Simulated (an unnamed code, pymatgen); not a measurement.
**What does InW look like in a diffractometer?**

Space group Cmcm (no. 63), a = 2.7798 Å, b = 11.2521 Å, c = 4.6507 Å.

```csv
site,atom,x,y,z
4c,W,0,0.8132,1/4
4c,In,0,0.5684,1/4
```

The structure is made up (other elements in a known structure type) and was relaxed with DFT (r2SCAN) in that symmetry; it need not be stable.

Predict the lines for neutrons of λ = 1.5402 Å (absorption by In left out), 0° to 70° (lines of intensity 1 or more), with isotropic B of 1.07 Å² (W) and 1.07 Å² (In).

```csv
2θ (°),d (Å),I,hkl
15.735,5.6261,2.0,020
33.162,2.6986,5.3,110
37.319,2.4070,100.0,041
38.529,2.3341,90.8,111
38.680,2.3254,47.0,002
40.343,2.2333,34.6,130
44.980,2.0132,7.7,131
51.846,1.7616,4.4,112
52.244,1.7491,29.0,150
56.120,1.6371,2.4,151
57.123,1.6107,34.8,132
66.394,1.4065,15.7,080
66.862,1.3978,36.0,152
67.203,1.3915,2.1,170
67.294,1.3899,15.9,200
69.111,1.3577,30.0,043
69.905,1.3442,28.4,113
```

The strongest lines are 041 at 37.32°, 111 at 38.53° and 002 at 38.68°. Calculated with pymatgen: kinematic powder neutron diffraction, constant wavelength, bound coherent scattering lengths of natural elements, Lorentz factor 1/(sin² θ cos θ), nuclear scattering alone.

Intensity goes as |F|² × multiplicity × Lorentz factor, with F = Σ b exp(−B s²) × Σ exp 2πi(hx + ky + lz) over the elements, s = sin θ/λ (b in fm):

| hkl | s (Å⁻¹) | W: b·T × phase sum | In: b·T × phase sum | abs F | m | L | I |
| --- | --- | --- | --- | --- | --- | --- | --- |
| 041 | 0.208 | 4.64 × (-4.00) | 3.88 × (-3.96) | 33.9 | 4 | 10.3 | 100.0 |
| 170 | 0.359 | 4.23 × (-1.42) | 3.54 × (3.96) | 8.0 | 4 | 3.9 | 2.1 |
| 131 | 0.248 | 4.55 × (-1.48) | 3.81 × (3.84) | 7.9 | 8 | 7.4 | 7.7 |

For 041, |F| is 99 % of what all atoms in phase would give; for 131 it is 24 %.

Wall times of the underlying runs (InW), all on 4 threads of Arm Neoverse V2, shared host:

| program | run | level | atoms | k-mesh | cutoff | wall time |
| --- | --- | --- | --- | --- | --- | --- |
| pymatgen | neutron powder pattern | – | – | – | – | 1.4 s |
| unnamed code | cell relaxation | r2SCAN | 4 | 7×7×7 | 500 eV | 100 s |

[Logs are printed without paths, hosts, clocks, repeated set-up lines and the standing remarks that a program may print on its own settings, such as how far it seeks lower states.]

[A formula made up here can match a known compound.]
